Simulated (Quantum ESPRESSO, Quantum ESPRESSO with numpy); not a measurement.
Computed results, one entry a study.

```cif
data_knaf2
_symmetry_space_group_name_H-M 'R-3m:H'
_symmetry_Int_Tables_number 166
_cell_length_a 3.5019
_cell_length_b 3.5019
_cell_length_c 17.4040
_cell_angle_alpha 90.000
_cell_angle_beta 90.000
_cell_angle_gamma 120.000
_cell_volume 184.84
loop_
_atom_site_label
_atom_site_type_symbol
_atom_site_symmetry_multiplicity
_atom_site_Wyckoff_symbol
_atom_site_fract_x
_atom_site_fract_y
_atom_site_fract_z
_atom_site_occupancy
Na1 Na 3 a 0.00000 0.00000 0.00000 1
K1 K 3 b 0.66667 0.33333 0.83333 1
F1 F 6 c 0.33333 0.66667 0.92645 1
_calc_subject 'Carriers in KNaF2 (invented, alpha-NaFeO2 type)'
_calc_method 'DFT PBEsol, scalar-relativistic, plane waves, GBRV ultrasoft pseudopotentials'
_calc_program 'Quantum ESPRESSO 7.5 and Quantum ESPRESSO with numpy post-processing'
_calc_settings_of_one_run 'cutoff 45 Ry, 6×6×6 k-mesh, fixed occupations, SCF threshold 1.00e-11 Ry'
_calc_cost '8 runs, 5.9 min in all on 4 MPI ranks of Intel Xeon Platinum 8375C at 2.90GHz (Ice Lake), shared host (the runs of this entry)'
_calc_notes 'The structure was built from a prototype and need not be the compound’s stable phase. At 300 K and 1e18 cm⁻³ the holes give a Lorenz number of 2.60e-8 V²/K², against 1.86e-8 for one parabolic band: non-parabolic or further bands raise it, and so does an edge that the interpolation resolves poorly, so the value is rough. Semilocal functionals usually give gaps that are too small, and light masses that are too light along with them. The structure was built on a prototype and is not known to exist; its stability against other structures was not tested.'
_calc_gap '6.066 eV, direct'
_calc_valence_band_maximum 'Γ'
_calc_conduction_band_minimum 'Γ'
_calc_electron_masses_m '0.533, 0.535, 0.557'
_calc_hole_masses_m '1.26, 4.84, 4.84'
_calc_seebeck_coefficient_at_300_k_n_type_1e19_cm_minus3_x_y_z '-222, -222, -223 µV/K'
_calc_seebeck_coefficient_at_300_k_p_type_1e19_cm_minus3_x_y_z '634, 634, 626 µV/K'
```

[Launcher and loader lines and one remark on files are left out of these logs.]

[Logs are printed without paths, hosts, clocks, repeated set-up lines and the standing remarks that a program may print on its own settings, such as how far it seeks lower states.]

[Hosts, paths, dates, database ids (printed as entryN), source tags and the programs' standing remarks are cut or masked in the printed files.]
